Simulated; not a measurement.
# One crystal, many levels of theory: ZrSe2 (1T monolayer)

Which level of theory is worth its cost for the gap of ZrSe2 (1T monolayer)?

Calculated with an electronic-structure code; density functionals, hybrids and G0W0, plane waves, PAW.

In doubt: masses and optical values from hybrid runs of this build are listed as unsure (step 6), which bears on the screening that GW takes from such a start.

## 1. The structure

The cell holds 3 atoms: 1 Zr and 2 Se. Cell: a = 3.711 Å, b = 3.711 Å, c = 29.500 Å, α = 90.0°, β = 90.0°, γ = 120.0°. Vacuum lies along c.

As a file:

```cif
data_structure
_symmetry_space_group_name_H-M 'P 1'
_symmetry_Int_Tables_number 1
_cell_length_a 3.7112
_cell_length_b 3.7112
_cell_length_c 29.5000
_cell_angle_alpha 90.000
_cell_angle_beta 90.000
_cell_angle_gamma 120.000
_cell_volume 351.87
loop_
_atom_site_label
_atom_site_type_symbol
_atom_site_fract_x
_atom_site_fract_y
_atom_site_fract_z
_atom_site_occupancy
Zr1 Zr 0.00000 0.00000 0.50000 1
Se2 Se 0.33333 0.66667 0.55372 1
Se3 Se 0.66667 0.33333 0.44628 1
```

The structure was relaxed with PBEsol-D3(BJ). The runs that relaxed it are not among those shown. The Coulomb interaction is cut off across the vacuum.

## 2. PBEsol on the 6×6×1 mesh

The cheap functional maps the bands first; the places of the edges decide which points the dearer methods must see.

This step: DFT, PBEsol, plane waves, PAW; PAW set soft_1.

input.yaml reads:

```yaml
crystal:
  lattice:
    - [3.7111983336, 0.0, 0.0]
    - [-1.8555991668, 3.2139920354, 0.0]
    - [0.0, 0.0, 29.5]
  atoms:
    - { symbol: Zr, position: [0.0, 0.0, 0.5] }
    - { symbol: Se, position: [0.3333333333, 0.6666666667, 0.55371567] }
    - { symbol: Se, position: [0.6666666667, 0.3333333333, 0.44628433] }
  periodic: [true, true, false]
kpoints:
  mp_grid: { grid: [6, 6, 1] }
  band_path:
    path:
      - [0, 0, 0]
      - [0.5, 0, 0]
      - [0.3333333333333, 0.3333333333333, 0]
      - [0, 0, 0]
    npoints: 10
hamiltonian:
  xc: pbesol
  pseudopotentials: { kind: paw, paw: { folder: soft_1 }, xc_functional: pbe }
scf:
  occupations: { method: fermi_dirac, width: 0.02 }
  n_extra_bands: 5
output:
  eigenvalues: true
  write_density: true
  write_potential: true
  elf: true
  volumetric_format: npy
```

The run is started by

```sh
$ dft run input.yaml --threads 8 --pin off --max-ram 17510MiB --backend cpu --events-out ev --progress --plain --runs-dir out
```

Numbers of over 12 decimals in the logs are rounded to 6 here.

The program printed:

```text
scf.n_extra_bands = 5 over 22 filled bands (N_el = 44.0): the run solves 27 bands
Engine: dft, aarch64-unknown-linux-gnu
Pseudopotentials: kind: paw
Pseudopotential: Zr, paw, valence charge 12, recommended cutoff 420 eV (normal), soft_1/Zr.paw
Pseudopotential: Se, paw, valence charge 16, recommended cutoff 420 eV (normal), soft_1/Se.paw
Functional definition: PBEsol
  exchange = pbesol_x
  correlation = pbesol_c
Crystal: 3 atoms, lattice volume = 351.869 Å³
Basis set: ecut = 420 eV, 6867 PW (Γ)
Bands: 27, of which v1, the nominal top of the filled ones, is band 22 counted from 1 (21 counted from 0)
Symmetry: 12 space group operations
Space group: P-3m1 (ITA 164), of the structure as read, at distance tolerance 7.1e-5 Å
k-points: 7 of 36
Non-local potential: Zr, projectors of the file, l = 0: 3, l = 1: 2, l = 2: 2, l = 3: 1
Non-local potential: Se, projectors of the file, l = 0: 2, l = 1: 2, l = 2: 3, l = 3: 1
PAW form: soft (Blöchl's): semilocal exchange-correlation on the pseudo side does not see the compensation charge
PAW frozen core: Zr, regenerated for the run's functional, and the local potential with it (the file was generated under x = pbe(κ = 0.804, μ = 0.219515), c = pbe(β = 0.066725))
PAW frozen core: Se, regenerated for the run's functional, and the local potential with it (the file was generated under x = pbe(κ = 0.804, μ = 0.219515), c = pbe(β = 0.066725))
PAW one-centre angular grid: Zr, 590 points (default); XC on 64 Gauss nodes
PAW one-centre angular grid: Se, 590 points (default); XC on 64 Gauss nodes
Initial density: superposition of atomic densities (neutral atoms: chi_scale 0, normalization atom)
Initial wavefunctions: pseudopotential atomic-orbital guess
Functional: x = pbesol(κ = 0.804, μ = 0.123457), c = pbesol(β = 0.046)
SCF iter   1: F=—  HF=-14981.542921 eV  |F-HF|=—  |Δ(HF+E_count)|=         —  Δρ=1.72e-2  dr2=1.60e0  ethr=3.10e-3  ⟨swp⟩=14.3  Hψ=1232  notcnv=0
preconditioner: auto → Resta (q_TF=auto, 1.929 Å⁻¹)  ε∞=1.9  [insulator: Δε(μ)=0.795 eV  Ē_g=8.465 eV  σ=0.020 eV  W_gap=1.00  n_scr=18 (ndim 8)  ℏωp=7.9 eV  f_vac=0.760  D(μ)=0.00/eV (n_scr^D=0)  ε∞_Penn≈1.9  vacuum switching on, ρ_ref=5.2e-3 e/Å³]
SCF iter   2: F=—  HF=-14981.059942 eV  |F-HF|=—  |Δ(HF+E_count)|=   4.83e-1  Δρ=6.85e-3  dr2=2.03e-1  ethr=3.10e-3  ⟨swp⟩=3.9  Hψ=409  notcnv=0  defer=6
SCF iter   3: F=—  HF=-14981.038912 eV  |F-HF|=—  |Δ(HF+E_count)|=   2.10e-2  Δρ=3.96e-3  dr2=1.12e-1  ethr=4.62e-4  ⟨swp⟩=3.6  Hψ=377  notcnv=0  defer=6
SCF iter   4: F=—  HF=-14981.023453 eV  |F-HF|=—  |Δ(HF+E_count)|=   1.55e-2  Δρ=1.64e-3  dr2=1.04e-2  ethr=2.54e-4  ⟨swp⟩=3.4  Hψ=292  notcnv=0  defer=6
SCF iter   5: F=—  HF=-14981.023325 eV  |F-HF|=—  |Δ(HF+E_count)|=   1.29e-4  Δρ=3.46e-4  dr2=3.52e-4  ethr=2.36e-5  ⟨swp⟩=3.3  Hψ=347  notcnv=0  defer=6
SCF iter   6: F=—  HF=-14981.023496 eV  |F-HF|=—  |Δ(HF+E_count)|=   1.72e-4  Δρ=1.18e-4  dr2=3.04e-5  ethr=7.99e-7  ⟨swp⟩=3.1  Hψ=394  notcnv=0  defer=6
SCF iter   7: F=—  HF=-14981.023511 eV  |F-HF|=—  |Δ(HF+E_count)|=   1.44e-5  Δρ=2.37e-5  dr2=3.59e-6  ethr=6.90e-8  ⟨swp⟩=2.9  Hψ=310  notcnv=0  defer=6
SCF iter   8: F=—  HF=-14981.023511 eV  |F-HF|=—  |Δ(HF+E_count)|=   1.01e-7  Δρ=9.32e-6  dr2=2.26e-7  ethr=8.16e-9  ⟨swp⟩=2.9  Hψ=273  notcnv=0  defer=6
SCF iter   9: F=-14981.023511 eV  HF=-14981.023511 eV  |F-HF|=1.38e-9  |Δ(HF+E_count)|=   7.23e-8  Δρ=2.16e-6  dr2=7.15e-9  ethr=2.27e-10  ⟨swp⟩=12.7  Hψ=684  notcnv=0
SCF 1 converged in 9 iterations: F = -14981.023511 eV  dr2 = 7.15e-9
[...]
NSCF: frozen V_eff on 31 k-points
WARN: The output density's exchange-correlation potential varies sharply where the density is thin. Do not read a vacuum level from v_tot or v_xc, or from such a field of the output density. On a cell that repeats whose density bears no net charge and no dipole along the vacuum's axis use v_es (v_loc + v_h of the components); under efield.dipole_correction with no amplitude use v_es + v_field, which holds any externa [...]
SCF converged after 9 iterations
Free energy (F): -14981.023511 eV
Harris-Foulkes:  -14981.023511 eV  (|F-HF|=1.38e-9)
Internal energy: -14981.023409 eV  (E = F + TS)
E sigma→0 (E₀):  -14981.023460 eV
Entropy (-TS):   -0.000102 eV (-0.034 meV/atom)
Fermi energy:    -5.341571 eV
--- Per-component energies (eV) ---
  E_band       = -1523.078001
  E_kinetic    = 538.670511
  E_local      = -90038.132825  (includes V_loc(G=0)·N_el)
  E_nonlocal   = -631.264129
  E_hartree    = 44722.434160
  E_xc         = -323.628644
  E_vxc        = -364.011356  (∫ρ·V_xc dr)
  E_paw        = -7081.915537  (= ΣΔE_a)
  E_vpaw       = -473.205454  (= ΣTr[D̂ρ^β])
  E_aug_tail   = -0.000769  (compensation charges beyond the density's cutoff)
  E_ewald      = 37830.631199
  E_core_change = 2.182625  (= ΣΔE_core)
  E_smearing   = -0.000102  (= −TS)
  E_closure    = -0.000000  (closes the sum)
  Σ components = -14981.023511   (vs F -14981.023511, Δ=0.00e0)
--- Band table (eV; the first three rows and the last of 7) ---
  k-point 0: bands = [... 18 lower, -8.0686, -6.8202, -5.4556, -5.4556, -4.4337, -4.4337, -3.9203, -0.9445, ... 1 higher]
  k-point 1: bands = [... 18 lower, -7.9491, -7.2053, -6.3376, -6.1916, -4.5154, -3.6166, -3.3779, -1.8471, ... 1 higher]
  k-point 2: bands = [... 18 lower, -8.4023, -7.9381, -6.7974, -6.5871, -5.0212, -2.9926, -2.7630, -1.1121, ... 1 higher]
  k-point 6: bands = [... 18 lower, -9.1310, -7.7740, -7.7740, -7.6357, -3.5866, -3.0686, -3.0686, -0.9549, ... 1 higher]
```

Run time: 2.1 s. Hardware: 8 threads of Arm Neoverse V1, shared host; peak memory 0.7 GiB.

Numbers from this step:

```
filled bands                    : 22
gap                             : 0.2362 eV
valence top at                  : Γ
conduction bottom at            : M
least direct gap                : 1.022 eV
cell height                     : 29.5 Å
thickness between outer atoms   : 3.169 Å
ionisation potential (top face) : 5.456 eV
electron affinity (top face)    : 5.219 eV
```

The gap is indirect, with the least direct gap 0.79 eV higher.

## 3. PBEsol+SOC on the 6×6×1 mesh

The many-body steps leave out spin-orbit coupling, so its effect is taken from a two-component run, with twice the bands.

This step: DFT, PBEsol with spin-orbit coupling, plane waves, PAW; PAW set soft_1.

input.yaml reads:

```yaml
crystal:
  lattice:
    - [3.7111983336, 0.0, 0.0]
    - [-1.8555991668, 3.2139920354, 0.0]
    - [0.0, 0.0, 29.5]
  atoms:
    - { symbol: Zr, position: [0.0, 0.0, 0.5] }
    - { symbol: Se, position: [0.3333333333, 0.6666666667, 0.55371567] }
    - { symbol: Se, position: [0.6666666667, 0.3333333333, 0.44628433] }
  periodic: [true, true, false]
kpoints:
  mp_grid: { grid: [6, 6, 1] }
  band_path:
    path: [[0.0, 0.0, 0.0], [0.5, 0.0, 0.0], [0.3333333333, 0.3333333333, 0.0]]
    npoints: 1
hamiltonian:
  xc: pbesol
  pseudopotentials: { kind: paw_fr, paw: { folder: soft_1 }, xc_functional: pbe }
scf:
  occupations: { method: fermi_dirac, width: 0.02 }
  n_extra_bands: 10
magnetization:
  noncollinear: true
  spin_orbit: true
output:
  eigenvalues: true
```

The program printed:

```text
[...]
non-collinear run that drives no moment, with spin-orbit: no starting moment large enough to seed its density (crystal.atoms[].spin), no starting occupations that ask for one, no magnetisation constraint and no magnetic field, so the semilocal B_xc is pinned to zero
Crystal: 3 atoms, lattice volume = 351.869 Å³
Basis set: ecut = 420 eV, 6867 PW (Γ)
Bands: 54, of which v1, the nominal top of the filled ones, is band 44 counted from 1 (43 counted from 0)
Symmetry: 12 space group operations + 12 with time reversal
[...]
k-points: 7 of 36
Projection manifold: j_resolved (fully-relativistic pseudo-atomic orbitals)
[...]
SCF iter   1: F=—  HF=-14982.699731 eV  |F-HF|=—  |Δ(HF+E_count)|=         —  Δρ=1.72e-2  dr2=1.60e0  dr2_m=0.00e0 (ungated)  ethr=3.10e-3  |M|=0.00e0 ∫|m|=0.00e0 μB  |m|>n=0.0e0 m-floor=0.0e0 τ_xc=0.0e0  β_m=0.30  ⟨swp⟩=14.4  Hψ=1242  notcnv=0
[...]
SCF converged after 9 iterations
Magnetization: |M| = 0.0000 μB,  M = (+0.0000, +0.0000, +0.0000) μB
Absolute magnetization: 0.0000 μB (∫|m|)
  site 0: m = (+0.0000, +0.0000, +0.0000) μB, |m| = 0.0000 μB  (R = 1.10 Å)
  site 1: m = (+0.0000, +0.0000, +0.0000) μB, |m| = 0.0000 μB  (R = 1.10 Å)
  site 2: m = (+0.0000, +0.0000, +0.0000) μB, |m| = 0.0000 μB  (R = 1.10 Å)
Free energy (F): -14982.177622 eV
[...]
Internal energy: -14982.176297 eV  (E = F + TS)
E sigma→0 (E₀):  -14982.176960 eV
Entropy (-TS):   -0.001325 eV (-0.442 meV/atom)
Fermi energy:    -5.267482 eV
[...]
--- Band table (eV; the first three rows and the last of 7) ---
  k-point 0: bands = [... 40 lower, -5.5947, -5.5947, -5.2965, -5.2965, -4.4334, -4.4334, -4.4237, -4.4237, ... 6 higher]
  k-point 1: bands = [... 40 lower, -6.3854, -6.3854, -6.1278, -6.1278, -4.5096, -4.5096, -3.6157, -3.6157, ... 6 higher]
  k-point 2: bands = [... 40 lower, -6.8535, -6.8535, -6.5334, -6.5334, -5.0151, -5.0151, -2.9910, -2.9910, ... 6 higher]
  k-point 6: bands = [... 40 lower, -7.7683, -7.7683, -7.6077, -7.6077, -3.5808, -3.5808, -3.1093, -3.1093, ... 6 higher]
```

Run time: 7.5 s. Hardware: 8 threads; peak memory 1.7 GiB.

Numbers from this step:

```
gap                             : 0.08300 eV
valence top at                  : Γ
conduction bottom at            : M
least direct gap                : 0.8632 eV
cell height                     : 29.5 Å
thickness between outer atoms   : 3.169 Å
ionisation potential (top face) : 5.297 eV
electron affinity (top face)    : 5.214 eV
```

The gap stands −0.15 eV against PBEsol.

## 4. HSE06 on the 6×6×1 mesh

The screened hybrid is the usual rung above semilocal functionals: a quarter of exact exchange, cut off beyond a few ångström.

This step: DFT, HSE06, plane waves, PAW; PAW set soft_1.

input.yaml, the sections that differ from step 3:

```yaml
hamiltonian:
  xc: hse06
  pseudopotentials: { kind: paw, paw: { folder: soft_1 } }
scf:
  occupations: { method: fixed }
  n_extra_bands: 5
# crystal, kpoints, output: as in step 3
# magnetization: removed
```

The program printed:

```text
[...]
davidson cushion auto → on  (no smearing: the cushion is to keep the highest requested band from converging to the state above it; pin scf.eigensolver.cushion to override)
Crystal: 3 atoms, lattice volume = 351.869 Å³
Basis set: ecut = 420 eV, 6867 PW (Γ)
Bands: 27, of which v1, the nominal top of the filled ones, is band 22 counted from 1 (21 counted from 0)
[... 1 set-up line as in the run before ...]
[...]
k-points: 7 of 36
[...]
k-point 0: bands = [... 18 lower, -8.8769, -7.4302, -5.9648, -5.9648, -4.1507, -4.1507, -3.5495, -0.6855, ... 1 higher]
  k-point 1: bands = [... 18 lower, -8.7558, -7.8080, -6.9308, -6.7068, -4.2455, -3.2933, -3.0050, -1.5470, ... 1 higher]
  k-point 2: bands = [... 18 lower, -9.1919, -8.7415, -7.4410, -7.2113, -4.8016, -2.5497, -2.2977, -0.7709, ... 1 higher]
  k-point 6: bands = [... 18 lower, -10.0128, -8.5356, -8.5356, -8.4112, -3.1787, -2.6413, -2.6413, -0.6031, ... 1 higher]
  the weakly bound empty levels are not read free of the cell's end (exact_exchange)
[key lines of the parts left out:]
Free energy (F): -15131.664740 eV
Fermi energy:    -5.964818 eV
```

It took 40 s on 8 threads; peak memory 5 GiB; 4.7 min of CPU time.

Numbers from this step:

* gap: 0.9343 eV
* valence top at: Γ
* conduction bottom at: M
* least direct gap: 1.814 eV
* ionisation potential (top face): 5.965 eV
* electron affinity (top face): 5.031 eV

The gap stands +0.70 eV against PBEsol.

## 5. G0W0@PBEsol, 6×6×1 mesh, 518 empty bands, screening to 75 eV, PAW set soft_1 files

G0W0 replaces the xc potential by the self-energy, built once from these orbitals. Only a window of levels is corrected, while the sums run over the empty bands that the input names. This step takes PAW set soft_1 files.

This step: G0W0 on PBEsol, plane waves, PAW; PAW set soft_1.

input.yaml reads:

```yaml
crystal:
  lattice:
    - [3.7111983336, 0.0, 0.0]
    - [-1.8555991668, 3.2139920354, 0.0]
    - [0.0, 0.0, 29.5]
  atoms:
    - { symbol: Zr, position: [0.0, 0.0, 0.5] }
    - { symbol: Se, position: [0.3333333333, 0.6666666667, 0.55371567] }
    - { symbol: Se, position: [0.6666666667, 0.3333333333, 0.44628433] }
  periodic: [true, true, false]
kpoints:
  mp_grid: { grid: [6, 6, 1] }
hamiltonian:
  xc: pbesol
  pseudopotentials: { kind: paw, paw: { folder: soft_1 }, xc_functional: pbe }
scf:
  occupations: { method: fixed }
  convergence: { dr2_threshold: 1.0e-10 }
gw:
  n_empty_bands: 518
  ecut_chi: 75.0
  qp_bands: [v2, c2]
  qp_kpoints: band_edges
  screening: { model: contour_deformation }
```

The program printed:

```text
[...]
Crystal: 3 atoms, lattice volume = 351.869 Å³
Basis set: ecut = 420 eV, 6867 PW (Γ)
Bands: 27, of which v1, the nominal top of the filled ones, is band 22 counted from 1 (21 counted from 0)
[... 1 set-up line as in the run before ...]
[...]
k-points: 7 of 36
[...]
1    24     -3.6166   -11.2210    -4.8447   -16.6315  0.6570    -3.0189    -3.0508  root
[...]
5    21     -7.6796   -17.0745     2.1667   -14.6118  0.6468    -7.9825    -7.9756  root
     5    22     -7.1009   -17.2338     2.2149   -14.6672  0.6548    -7.4633    -7.4525  root
     5    23     -4.2918   -10.4961    -4.4131   -15.4209  0.6686    -3.7553    -3.7800  root
     5    24     -3.1161   -10.5177    -5.4013   -16.5164  0.6481    -2.4840    -2.5185  root
[key lines of the parts left out:]
SCF converged after 11 iterations
Free energy (F): -14981.023496 eV
Fermi energy:    -5.455421 eV
```

Wall time 2.5 min (8 threads); peak memory 5.3 GiB; 19 min of CPU time.

This step gave:

- bands summed: 540
- plane waves in the screening matrix: 539
- G0W0 gap on the mesh: 1.005 eV
- k of the valence top: 0, 0, 0
- k of the conduction bottom: 0, -0.5, 0
- starting gap on the mesh: 0.2360 eV
- least direct G0W0 gap on the computed points: 1.905 eV

The gap on the mesh goes from 0.24 eV to 1.00 eV, a correction of +0.77 eV. Between the two edge states, bare exchange in place of the xc potential would open the gap by 6.13 eV, and correlation takes back 5.37 eV.

## 6. G0W0@HSE06, 6×6×1 mesh, 241 empty bands, screening to 45 eV, PAW set soft_1 files

One-shot GW remembers its start. Another functional's orbitals and levels show by how much. Bands and cutoff are not those of the step before, so part of the change comes from them.

This step: G0W0 on HSE06, plane waves, PAW; PAW set soft_1.

input.yaml, the sections that differ from step 5:

```yaml
hamiltonian:
  xc: hse06
  pseudopotentials: { kind: paw, paw: { folder: soft_1 } }
scf:
  occupations: { method: fixed }
gw:
  n_empty_bands: 241
  ecut_chi: 45
  qp_bands: [v2, c2]
  qp_kpoints: band_edges
  screening: { model: contour_deformation }
# crystal, kpoints: as in step 5
```

The program printed:

```text
[...]
Crystal: 3 atoms, lattice volume = 351.869 Å³
Basis set: ecut = 420 eV, 6867 PW (Γ)
Bands: 27, of which v1, the nominal top of the filled ones, is band 22 counted from 1 (21 counted from 0)
[... 1 set-up line as in the run before ...]
[...]
k-points: 7 of 36
[...]
SCF iter   8: F=-15126.035610 eV  HF=-15126.035611 eV  |F-HF|=1.56e-6  |Δ(HF+E_count)|=   3.63e-6  Δρ=1.78e-5  dr2=1.59e-6  ethr=2.86e-8  ⟨swp⟩=3.1  Hψ=453  notcnv=0  defer=1
[...]
1    23     -4.2455    -9.9463    -4.0475   -14.5739  0.7389    -3.6521    -3.6654  root
     1    24     -3.2933   -10.6767    -4.3663   -15.6398  0.7225    -2.6814    -2.6964  root
[...]
5    21     -8.3976   -17.1627     2.1170   -15.1222  0.7183    -8.3213    -8.3209  root
     5    22     -7.7931   -17.2924     2.1356   -15.2084  0.7284    -7.7416    -7.7415  root
     5    23     -4.0336    -9.9925    -3.9313   -14.4847  0.7357    -3.4599    -3.4727  root
     5    24     -2.7008   -10.1407    -4.6993   -15.3995  0.7161    -2.1270    -2.1412  root
[key lines of the parts left out:]
Free energy (F): -15131.664740 eV
Fermi energy:    -5.964818 eV
```

Wall time 3.1 min (8 threads); peak memory 8.4 GiB; 23 min of CPU time.

Numbers from this step:

```yaml
bands_summed: 263
plane_waves_in_the_screening_matrix: 225
g0w0_gap_on_the_mesh: 1.363 eV
k_of_the_valence_top: 0, 0, 0
k_of_the_conduction_bottom: 0, -0.5, 0
starting_gap_on_the_mesh: 0.9343 eV
least_direct_g0w0_gap_on_the_computed_points: 2.291 eV
```

Against the run with 6×6×1 mesh, 518 empty bands, screening to 75 eV, PAW set soft_1 files on PBEsol, the gap moves by +0.36 eV, while the start moved by +0.70 eV.

## 7. All levels together

Times are wall times on 8 threads of Arm Neoverse V1, shared host, good to a factor of about two. G0W0 rows are gaps on the mesh, lowered by the amount that the mesh misses the start's edges, a rough step that assumes the same correction there, and left as they are where G0W0 moved an edge. Each GW time includes its own self-consistent start, and the row with a band path holds that path's cost.

| level | mesh | empty bands, cutoff | gap (eV) | least direct gap (eV) | time |
| --- | --- | --- | --- | --- | --- |
| PBEsol | 6×6×1 | - | 0.24 | 1.02 | 2.1 s |
| PBEsol+SOC | 6×6×1 | - | 0.08 | 0.86 | 7.5 s |
| HSE06 | 6×6×1 | - | 0.93 | 1.81 | 40 s |
| G0W0@PBEsol | 6×6×1 | 518, 75 eV | 1.00 | - | 2.5 min |
| G0W0@HSE06 | 6×6×1 | 241, 45 eV | 1.36 | - | 3.1 min |

## 8. Summary of results

* PBEsol: 0.24 eV
* PBEsol+SOC: 0.08 eV
* HSE06: 0.93 eV
* G0W0@PBEsol: 1.00 eV (540 bands)
* G0W0@HSE06: 1.36 eV (263 bands)
* how G0W0 is read: gap on the mesh, lowered by the amount that the mesh misses the start's edges, a rough step that assumes the same correction there
* known limits: not at the basis limit; coarse mesh for a sheet; no spin-orbit coupling

What this shows: The lowest rung within 0.25 eV of G0W0@PBEsol is HSE06 (0.93 eV), though that yardstick moves with the start of G0W0. Of the functionals, HSE06 lies nearest G0W0@PBEsol (−0.07 eV), at 0.27 times its time. The G0W0 values span 0.36 eV over their starting points, which themselves span 0.70 eV; the highest and lowest are at different counts of bands, so the spread is not like for like. Spin-orbit coupling changes the PBEsol gap by −0.15 eV; only rows marked SOC hold it. The G0W0 rows differ in bands and cutoff, so their differences hold a basis part of either sign. Bands and cutoff are finite, so the gap is not at the basis limit. The miss can reach some tenths of an eV and take either sign; the mesh is an error of its own. The mesh in the plane is coarse for a sheet; gap and any exciton binding can still move on denser ones.

[Paths, hosts, dates, memory and timing lines, banners, echoed tables and standing remarks are left out of the program output.]

[Logs are printed without paths, hosts, clocks, repeated set-up lines and the standing remarks that a program may print on its own settings, such as how far it seeks lower states.]

[Runs of the session that timed out or met a known fault of the program may be left out.]

[Cells called generated may have been cut or substituted from an entry of the Crystallography Open Database or the Materials Project.]

[Hosts, paths, dates, database ids (printed as entryN), source tags and the programs' standing remarks are cut or masked in the printed files.]
